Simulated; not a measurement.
**Ta2O5 (P2/m): what size, symmetry and threads cost in G0W0**

Aim: time one G0W0 calculation on Ta2O5 (P2/m) in larger cells, without symmetry and on fewer threads.

Program: an electronic-structure code. Level of theory: G0W0 on r2SCAN, plane waves, PAW. Results are calculated unless marked as measured.

### Step 1. Starting point

Symmetry: P2/m, No. 10, monoclinic system. Conventional cell: a = 3.841 Å, b = 3.863 Å, c = 6.778 Å, α = 90.00°, β = 105.57°, γ = 90.00°. Nearest to Ta lie 6 O at 1.90 to 2.21 Å. Nearest to O lie 2 Ta at 1.93 Å. Nearest to O lie 3 Ta at 1.98 to 2.21 Å. Nearest to O lie 2 Ta at 1.90 Å. Farther neighbours and most contacts between anions are not listed.

The cell and positions are those that the Materials Project relaxed with its own functionals (PBE, PBE+U or r2SCAN), kept fixed. Spin-orbit coupling is left out unless a step names it. The default PAW set here is soft_2. Its files were made with PBE.

### Step 2. 7 atoms (1×1×1 cells), 4×4×2 mesh

Now the one-shot GW correction: screening in the RPA, then the self-energy of the levels asked for.

Contents of input.yaml:

```yaml
crystal:
  lattice:
    - [3.8414080139, 0.0, 0.0]
    - [0.0, 3.86271575, 0.0]
    - [-1.8189421445, 0.0, 6.5289594201]
  atoms:
    - { symbol: Ta, position: [0.64953073, 0.0, 0.79131453] }
    - { symbol: Ta, position: [0.35046927, 0.0, 0.20868547] }
    - { symbol: O, position: [0.6621243, 0.5, 0.79832929] }
    - { symbol: O, position: [0.3378757, 0.5, 0.20167071] }
    - { symbol: O, position: [0.18976057, 0.0, 0.87062125] }
    - { symbol: O, position: [0.81023943, 0.0, 0.12937875] }
    - { symbol: O, position: [0.5, 0.0, 0.5] }
kpoints:
  mp_grid: { grid: [4, 4, 2] }
hamiltonian:
  xc: r2scan
scf:
  occupations: { method: fixed }
gw:
  n_empty_bands: 102
  ecut_chi: 60.0
  qp_bands: [v1, c1]
  qp_kpoints: band_edges
  screening: { model: contour_deformation }
```

Run with:

```sh
$ dft run input.yaml --threads 16 --pin off --max-ram 36864MiB --backend cpu --events-out ev --progress --plain --runs-dir out
```

Numbers of over 12 decimals in the logs are rounded to 6 here.

Log:

```text
Engine: dft, aarch64-unknown-linux-gnu
Pseudopotentials: kind: paw
Pseudopotential: Ta, paw, valence charge 13, recommended cutoff 500 eV (meta_gga), Ta.paw
Pseudopotential: O, paw, valence charge 6, recommended cutoff 500 eV (meta_gga), O.paw
Functional definition: r2SCAN
  parameter k0 = 0.174
  parameter k1 = 0.065
  parameter a1 = 4.9479
  exchange = r2scan_x(k0 = k0, k1 = k1, a1 = a1)
  correlation = r2scan_c
Crystal: 7 atoms, lattice volume = 96.878 Å³
Basis set: ecut = 500 eV, 2443 PW (Γ), exchange–correlation on 120×120×200 points (64 copies of the dense FFT grid, shifted against one another)
Bands: 35, of which v1, the nominal top of the filled ones, is band 28 counted from 1 (27 counted from 0)
Symmetry: 4 space group operations
Space group: P2/m (ITA 10), of the structure as read, at distance tolerance 4.6e-5 Å
k-points: 18 of 32
Non-local potential: Ta, projectors of the file, l = 0: 3, l = 1: 2, l = 2: 2, l = 3: 1
Non-local potential: O, projectors of the file, l = 0: 2, l = 1: 2, l = 2: 1
PAW form: soft (Blöchl's): semilocal exchange-correlation on the pseudo side does not see the compensation charge
PAW frozen core: Ta, regenerated for the run's functional (the file was generated under x = pbe(κ = 0.804, μ = 0.219515), c = pbe(β = 0.066725))
PAW frozen core: O, regenerated for the run's functional (the file was generated under x = pbe(κ = 0.804, μ = 0.219515), c = pbe(β = 0.066725))
PAW one-centre angular grid: Ta, 590 points (default); XC on 160 Gauss nodes
PAW one-centre angular grid: O, 302 points (default); XC on 160 Gauss nodes
Initial density: superposition of atomic densities (neutral atoms: chi_scale 0, normalization atom), corrected by the library's trained network
Initial wavefunctions: pseudopotential atomic-orbital guess
Functional: x = r2scan, c = r2scan; τ floored in thin density (d = 2e-4 eV/Å³)
SCF iter   1: F=—  HF=-22739.974470 eV  |F-HF|=—  |Δ(HF+E_count)|=         —  Δρ=1.10e-2  dr2=1.37e-1  dr2_τ=4.69e-1  ethr=1.77e-3  ⟨swp⟩=4.9  Hψ=2409  notcnv=0  defer=83
preconditioner: auto → Resta (q_TF=auto, 2.490 Å⁻¹)  ε∞=4.7  [insulator: Δε(μ)=2.901 eV  Ē_g=12.344 eV  n_scr=26 (ndim 8)  ℏωp=23.9 eV  f_vac=0.158  ε∞_Penn≈4.7]
SCF iter   2: F=—  HF=-22740.047284 eV  |F-HF|=—  |Δ(HF+E_count)|=   7.28e-2  Δρ=5.56e-3  dr2=1.28e-2  dr2_τ=7.14e-3  ethr=2.45e-4  ⟨swp⟩=2.1  Hψ=1173  notcnv=0  defer=83
SCF iter   3: F=—  HF=-22740.047947 eV  |F-HF|=—  |Δ(HF+E_count)|=   6.63e-4  Δρ=2.40e-3  dr2=3.76e-3  dr2_τ=4.09e-4  ethr=2.29e-5  ⟨swp⟩=3.0  Hψ=995  notcnv=0  defer=90
SCF iter   4: F=—  HF=-22740.047997 eV  |F-HF|=—  |Δ(HF+E_count)|=   5.04e-5  Δρ=4.35e-4  dr2=1.48e-4  dr2_τ=2.68e-5  ethr=6.71e-6  ⟨swp⟩=2.1  Hψ=897  notcnv=0  defer=90
SCF iter   5: F=—  HF=-22740.048014 eV  |F-HF|=—  |Δ(HF+E_count)|=   1.68e-5  Δρ=1.65e-4  dr2=3.00e-5  dr2_τ=3.18e-6  ethr=2.64e-7  ⟨swp⟩=2.0  Hψ=963  notcnv=0  defer=66
SCF iter   6: F=—  HF=-22740.048023 eV  |F-HF|=—  |Δ(HF+E_count)|=   9.40e-6  Δρ=5.39e-5  dr2=3.98e-6  dr2_τ=2.10e-7  ethr=5.36e-8  ⟨swp⟩=2.1  Hψ=851  notcnv=0  defer=26
SCF iter   7: F=—  HF=-22740.048025 eV  |F-HF|=—  |Δ(HF+E_count)|=   1.57e-6  Δρ=1.47e-5  dr2=2.66e-7  dr2_τ=1.44e-8  ethr=7.11e-9  ⟨swp⟩=2.1  Hψ=903  notcnv=0  defer=26
SCF iter   8: F=-22740.048025 eV  HF=-22740.048025 eV  |F-HF|=1.93e-8  |Δ(HF+E_count)|=   2.45e-7  Δρ=5.31e-6  dr2=3.12e-8  dr2_τ=2.89e-9  ethr=1.79e-10  ⟨swp⟩=9.8  Hψ=1977  notcnv=0
SCF 1 converged in 8 iterations: F = -22740.048025 eV  dr2 = 3.12e-8
[...]
NSCF: frozen V_eff on 18 k-points
G₀W₀ screening: q 1/18
[... further progress lines ...]
NSCF: frozen V_eff on 1 k-points
NSCF: frozen V_eff on 1 k-points
SCF converged after 8 iterations
Free energy (F): -22740.048025 eV
Harris-Foulkes:  -22740.048025 eV  (|F-HF|=1.93e-8)
Internal energy: -22740.048025 eV  (E = F + TS)
E sigma→0 (E₀):  -22740.048025 eV
Fermi energy:    6.704562 eV
--- Per-component energies (eV) ---
  E_band       = -601.915747
  E_kinetic    = 1607.297481
  E_local      = -4422.671803  (includes V_loc(G=0)·N_el)
  E_nonlocal   = 265.582260
  E_hartree    = 1643.205443
  E_xc         = -773.053730
  E_vxc        = -968.172671  (∫ρ·V_xc dr)
  E_paw        = -17646.709204  (= ΣΔE_a)
  E_vpaw       = -426.593820  (= ΣTr[D̂ρ^β])
  E_aug_tail   = 0.005263  (compensation charges beyond the density's cutoff)
  E_vtau       = 56.222434  (kinetic-family band-sum trace: ∫τ·v_τ [+ j·A + Jᵃ·Aᵃ] dr)
  E_ewald      = -3412.031471
  E_core_change = -1.672265  (= ΣΔE_core)
  E_smearing   = -0.000000  (= −TS)
  E_closure    = -0.000000  (closes the sum)
  Σ components = -22740.048025   (vs F -22740.048025, Δ=0.00e0)
--- Band table (eV; the first three rows and the last of 18) ---
  k-point 0: bands = [... 24 lower, 5.7202, 5.8798, 6.0356, 6.0944, 9.4179, 9.7987, 9.9440, 11.5021, ... 3 higher]
  k-point 1: bands = [... 24 lower, 5.7278, 5.8204, 5.8760, 5.9213, 9.3783, 9.8431, 9.8957, 11.3342, ... 3 higher]
  k-point 2: bands = [... 24 lower, 4.7865, 5.2284, 5.2967, 6.0411, 11.0017, 11.3820, 11.4517, 11.6017, ... 3 higher]
  k-point 17: bands = [... 24 lower, 4.6595, 5.9986, 6.5796, 6.7046, 10.3146, 12.1772, 12.7078, 13.3454, ... 3 higher]
--- G₀W₀: contour deformation, 6 samples at zero and on the imaginary axis and 1 off it, 32 q-points, 102 empty bands' worth ---
  eigenvalues of the whole cell's RPA ε∞ on this k-mesh (on a slab, of 1 + 4πα/V) = 4.2342, 4.3030, 6.1782; static W/v taken at q = 0 is 0.206932
  gw.qp_kpoints: band_edges: 13 of 18 stored k-points solved, in 1 pass; an edge of the gap read off the rows below is read off those points alone
    valence top: of the k-points left out ik 15 came nearest to being solved in a further pass, in band 28 (counted from 1, as in the quasiparticle table): it holds the edge there only if its correction is more favourable than any solved in that band by at least 0.539 eV; those differ by 0.097 eV
    conduction bottom: of the k-points left out ik 15 came nearest to being solved in a further pass, in band 29 (counted from 1, as in the quasiparticle table): it holds the edge there only if its correction is more favourable than any solved in that band by at least 0.895 eV; those differ by 0.211 eV
    ik  band        ε_KS         Σx   Σc(E_QP)       V_xc       Z   E_QP_lin       E_QP  E_QP is
     0    28      6.0944   -25.6241     4.6497   -21.0669  0.7482     6.1867     6.1869  root
     0    29      9.4179   -13.2380    -4.1543   -18.4723  0.8084    10.5117    10.4978  root
     1    28      5.9213   -25.1694     4.6461   -20.5614  0.7443     5.9595     5.9595  root
     1    29      9.3783   -13.1833    -4.1386   -18.3936  0.8090    10.4635    10.4499  root
     3    28      6.2124   -25.8560     4.8398   -21.0666  0.7468     6.2628     6.2628  root
     3    29     11.0642   -14.7123    -4.0916   -20.0865  0.7863    12.3722    12.3468  root
     4    28      6.3840   -26.0841     4.8969   -21.2520  0.7494     6.4487     6.4488  root
     4    29     11.5160   -14.1844    -4.5695   -19.9997  0.7821    12.7912    12.7617  root
     5    28      6.3686   -26.0936     4.8388   -21.3221  0.7485     6.4358     6.4359  root
     5    29     11.3313   -13.6858    -4.8685   -19.7817  0.7837    12.5864    12.5587  root
     6    28      5.9832   -25.3875     4.7172   -20.7178  0.7449     6.0306     6.0307  root
     6    29      9.7631   -13.5067    -4.2604   -18.9070  0.8049    10.9195    10.9029  root
     7    28      5.9336   -25.3181     4.7297   -20.6256  0.7440     5.9708     5.9708  root
     7    29      9.5123   -13.2809    -4.1564   -18.5329  0.8077    10.6224    10.6079  root
[...]
13    29      9.6872   -13.4616    -4.2328   -18.8229  0.8059    10.8317    10.8157  root
    16    28      6.6763   -26.4416     4.9084   -21.6638  0.7519     6.8066     6.8069  root
    16    29     10.3706   -13.7164    -4.5324   -19.4994  0.7957    11.6446    11.6211  root
    17    28      6.7046   -26.4766     4.9197   -21.6911  0.7518     6.8386     6.8388  root
    17    29     10.3146   -13.6320    -4.5394   -19.4137  0.7961    11.5799    11.5568  root
```

Wall time 10 s (16 threads of Arm Neoverse V1, shared host); peak memory 1.3 GiB; 2 min of CPU time.

This step gave:

| Quantity | Value |
| --- | --- |
| bands summed | 130 |
| RPA ε∞ on this mesh (eigenvalues) | 4.234, 4.303, 6.178 |
| plane waves in the screening matrix | 111 |
| q-points in the mesh | 32 |
| G0W0 gap on the mesh | 3.611 eV |
| k of the valence top | -0.5, -0.5, -0.5 |
| k of the conduction bottom | 0, 0, -0.5 |
| starting gap on the mesh | 2.674 eV |
| Z at the valence top | 0.7518 |
| Z at the conduction bottom | 0.8090 |
| least direct G0W0 gap on the computed points | 4.311 eV |

The gap on the mesh goes from 2.67 eV to 3.61 eV, a correction of +0.94 eV. Between the two edge states, bare exchange in place of the xc potential would open the gap by 10.00 eV, and correlation takes back 9.06 eV.

### Step 3. No symmetry, 4×4×2 mesh

Changes to input.yaml since step 2:

```diff
@@ -13,2 +13,3 @@
     - { symbol: O, position: [0.5, 0.0, 0.5] }
+  symmetry: { detect: false }
 kpoints:
```

Log:

```text
[...]
Crystal: 7 atoms, lattice volume = 96.878 Å³
Basis set: ecut = 500 eV, 2443 PW (Γ), exchange–correlation on 120×120×200 points (64 copies of the dense FFT grid, shifted against one another)
Bands: 35, of which v1, the nominal top of the filled ones, is band 28 counted from 1 (27 counted from 0)
Symmetry: 1 space group operations
k-points: 20 of 32 (time reversal used)
[...]
4    29     11.5160   -14.1844    -4.5695   -19.9997  0.7821    12.7912    12.7617  root
[...]
18    28      6.6762   -26.4416     4.9084   -21.6638  0.7519     6.8066     6.8069  root
    18    29     10.3706   -13.7164    -4.5324   -19.4994  0.7957    11.6446    11.6211  root
    19    28      6.7046   -26.4766     4.9197   -21.6911  0.7518     6.8386     6.8388  root
    19    29     10.3146   -13.6320    -4.5394   -19.4137  0.7961    11.5799    11.5568  root
[key lines of the parts left out:]
SCF converged after 8 iterations
Free energy (F): -22740.048025 eV
Fermi energy:    6.704559 eV
```

Elapsed: 17 s, on 16 threads; peak memory 1.9 GiB.

This step gave:

```
bands summed                                 : 130
RPA ε∞ on this mesh (eigenvalues)            : 4.234, 4.303, 6.178
plane waves in the screening matrix          : 111
G0W0 gap on the mesh                         : 3.611 eV
k of the valence top                         : -0.5, -0.5, -0.5
k of the conduction bottom                   : 0, 0, -0.5
starting gap on the mesh                     : 2.674 eV
least direct G0W0 gap on the computed points : 4.311 eV
```

Against the run with 4×4×2 mesh, 102 empty bands, screening to 60 eV, the gap moves by +0.000 eV.

### Step 4. 1 thread, 4×4×2 mesh

Changes to input.yaml since step 3:

```diff
@@ -13,3 +13,2 @@
     - { symbol: O, position: [0.5, 0.0, 0.5] }
-  symmetry: { detect: false }
 kpoints:
```

Run with:

```sh
$ dft run input.yaml --threads 1 --pin off --max-ram 36864MiB --backend cpu --events-out ev --progress --plain --runs-dir out
```

Log:

```text
[...]
Crystal: 7 atoms, lattice volume = 96.878 Å³
Basis set: ecut = 500 eV, 2443 PW (Γ), exchange–correlation on 120×120×200 points (64 copies of the dense FFT grid, shifted against one another)
Bands: 35, of which v1, the nominal top of the filled ones, is band 28 counted from 1 (27 counted from 0)
Symmetry: 4 space group operations
[...]
k-points: 18 of 32
[...]
4    29     11.5160   -14.1844    -4.5695   -19.9997  0.7821    12.7912    12.7617  root
[...]
16    28      6.6763   -26.4416     4.9084   -21.6638  0.7519     6.8066     6.8069  root
    16    29     10.3706   -13.7164    -4.5324   -19.4994  0.7957    11.6446    11.6211  root
    17    28      6.7046   -26.4766     4.9197   -21.6911  0.7518     6.8386     6.8388  root
    17    29     10.3146   -13.6320    -4.5394   -19.4137  0.7961    11.5799    11.5568  root
[key lines of the parts left out:]
SCF converged after 8 iterations
Free energy (F): -22740.048025 eV
Fermi energy:    6.704562 eV
```

Run time: 85 s. Hardware: 1 thread; peak memory 0.54 GiB.

Numbers from this step:

- bands summed: 130
- RPA ε∞ on this mesh (eigenvalues): 4.234, 4.303, 6.178
- plane waves in the screening matrix: 111
- G0W0 gap on the mesh: 3.611 eV
- k of the valence top: -0.5, -0.5, -0.5
- k of the conduction bottom: 0, 0, -0.5
- starting gap on the mesh: 2.674 eV
- least direct G0W0 gap on the computed points: 4.311 eV

Against the run with 4×4×2 mesh, 102 empty bands, screening to 60 eV, the gap moves by +0.000 eV.

### Step 5. 2 threads, 4×4×2 mesh

input.yaml is that of step 4.

Run with:

```sh
$ dft run input.yaml --threads 2 --pin off --max-ram 36864MiB --backend cpu --events-out ev --progress --plain --runs-dir out
```

Log:

```text
[...]
Crystal: 7 atoms, lattice volume = 96.878 Å³
Basis set: ecut = 500 eV, 2443 PW (Γ), exchange–correlation on 120×120×200 points (64 copies of the dense FFT grid, shifted against one another)
Bands: 35, of which v1, the nominal top of the filled ones, is band 28 counted from 1 (27 counted from 0)
Symmetry: 4 space group operations
[...]
k-points: 18 of 32
[...]
4    29     11.5160   -14.1844    -4.5695   -19.9997  0.7821    12.7912    12.7617  root
[...]
16    28      6.6763   -26.4416     4.9084   -21.6638  0.7519     6.8066     6.8069  root
    16    29     10.3706   -13.7164    -4.5324   -19.4994  0.7957    11.6446    11.6211  root
    17    28      6.7046   -26.4766     4.9197   -21.6911  0.7518     6.8386     6.8388  root
    17    29     10.3146   -13.6320    -4.5394   -19.4137  0.7961    11.5799    11.5568  root
[key lines of the parts left out:]
SCF converged after 8 iterations
Free energy (F): -22740.048025 eV
Fermi energy:    6.704562 eV
```

The job ended after 44 s (2 threads; peak memory 0.58 GiB).

This step gave:

* bands summed: 130
* RPA ε∞ on this mesh (eigenvalues): 4.234, 4.303, 6.178
* plane waves in the screening matrix: 111
* G0W0 gap on the mesh: 3.611 eV
* k of the valence top: -0.5, -0.5, -0.5
* k of the conduction bottom: 0, 0, -0.5
* starting gap on the mesh: 2.674 eV
* least direct G0W0 gap on the computed points: 4.311 eV

Against the run with 4×4×2 mesh, 102 empty bands, screening to 60 eV, the gap moves by +0.000 eV.

### Step 6. 4 threads, 4×4×2 mesh

input.yaml is that of step 5.

Run with:

```sh
$ dft run input.yaml --threads 4 --pin off --max-ram 36864MiB --backend cpu --events-out ev --progress --plain --runs-dir out
```

Log:

```text
[...]
Crystal: 7 atoms, lattice volume = 96.878 Å³
Basis set: ecut = 500 eV, 2443 PW (Γ), exchange–correlation on 120×120×200 points (64 copies of the dense FFT grid, shifted against one another)
Bands: 35, of which v1, the nominal top of the filled ones, is band 28 counted from 1 (27 counted from 0)
Symmetry: 4 space group operations
[...]
k-points: 18 of 32
[...]
4    29     11.5160   -14.1844    -4.5695   -19.9997  0.7821    12.7912    12.7617  root
[...]
16    28      6.6763   -26.4416     4.9084   -21.6638  0.7519     6.8066     6.8069  root
    16    29     10.3706   -13.7164    -4.5324   -19.4994  0.7957    11.6446    11.6211  root
    17    28      6.7046   -26.4766     4.9197   -21.6911  0.7518     6.8386     6.8388  root
    17    29     10.3146   -13.6320    -4.5394   -19.4137  0.7961    11.5799    11.5568  root
[key lines of the parts left out:]
SCF converged after 8 iterations
Free energy (F): -22740.048025 eV
Fermi energy:    6.704562 eV
```

Run time: 24 s. Hardware: 4 threads; peak memory 0.69 GiB.

(Unchanged from step 3.)

Against the run with 4×4×2 mesh, 102 empty bands, screening to 60 eV, the gap moves by +0.000 eV.

### Step 7. 8 threads, 4×4×2 mesh

input.yaml is that of step 6.

Run with:

```sh
$ dft run input.yaml --threads 8 --pin off --max-ram 36864MiB --backend cpu --events-out ev --progress --plain --runs-dir out
```

Log:

```text
[...]
Crystal: 7 atoms, lattice volume = 96.878 Å³
Basis set: ecut = 500 eV, 2443 PW (Γ), exchange–correlation on 120×120×200 points (64 copies of the dense FFT grid, shifted against one another)
Bands: 35, of which v1, the nominal top of the filled ones, is band 28 counted from 1 (27 counted from 0)
Symmetry: 4 space group operations
[...]
k-points: 18 of 32
[...]
4    29     11.5160   -14.1844    -4.5695   -19.9997  0.7821    12.7912    12.7617  root
[...]
16    28      6.6763   -26.4416     4.9084   -21.6638  0.7519     6.8066     6.8069  root
    16    29     10.3706   -13.7164    -4.5324   -19.4994  0.7957    11.6446    11.6211  root
    17    28      6.7046   -26.4766     4.9197   -21.6911  0.7518     6.8386     6.8388  root
    17    29     10.3146   -13.6320    -4.5394   -19.4137  0.7961    11.5799    11.5568  root
[key lines of the parts left out:]
SCF converged after 8 iterations
Free energy (F): -22740.048025 eV
Fermi energy:    6.704562 eV
```

Wall time 14 s (8 threads); peak memory 0.89 GiB; 99 s of CPU time.

(Unchanged from step 3.)

Against the run with 4×4×2 mesh, 102 empty bands, screening to 60 eV, the gap moves by +0.000 eV.

(Continued in part 2 of 2.)

[Paths, hosts, dates, memory and timing lines, banners, echoed tables and standing remarks are left out of the program output.]

[Logs are printed without paths, hosts, clocks, repeated set-up lines and the standing remarks that a program may print on its own settings, such as how far it seeks lower states.]

[Runs of the session that timed out or met a known fault of the program may be left out.]

[Cells called generated may have been cut or substituted from an entry of the Crystallography Open Database or the Materials Project.]

[Hosts, paths, dates, database ids (printed as entryN), source tags and the programs' standing remarks are cut or masked in the printed files.]
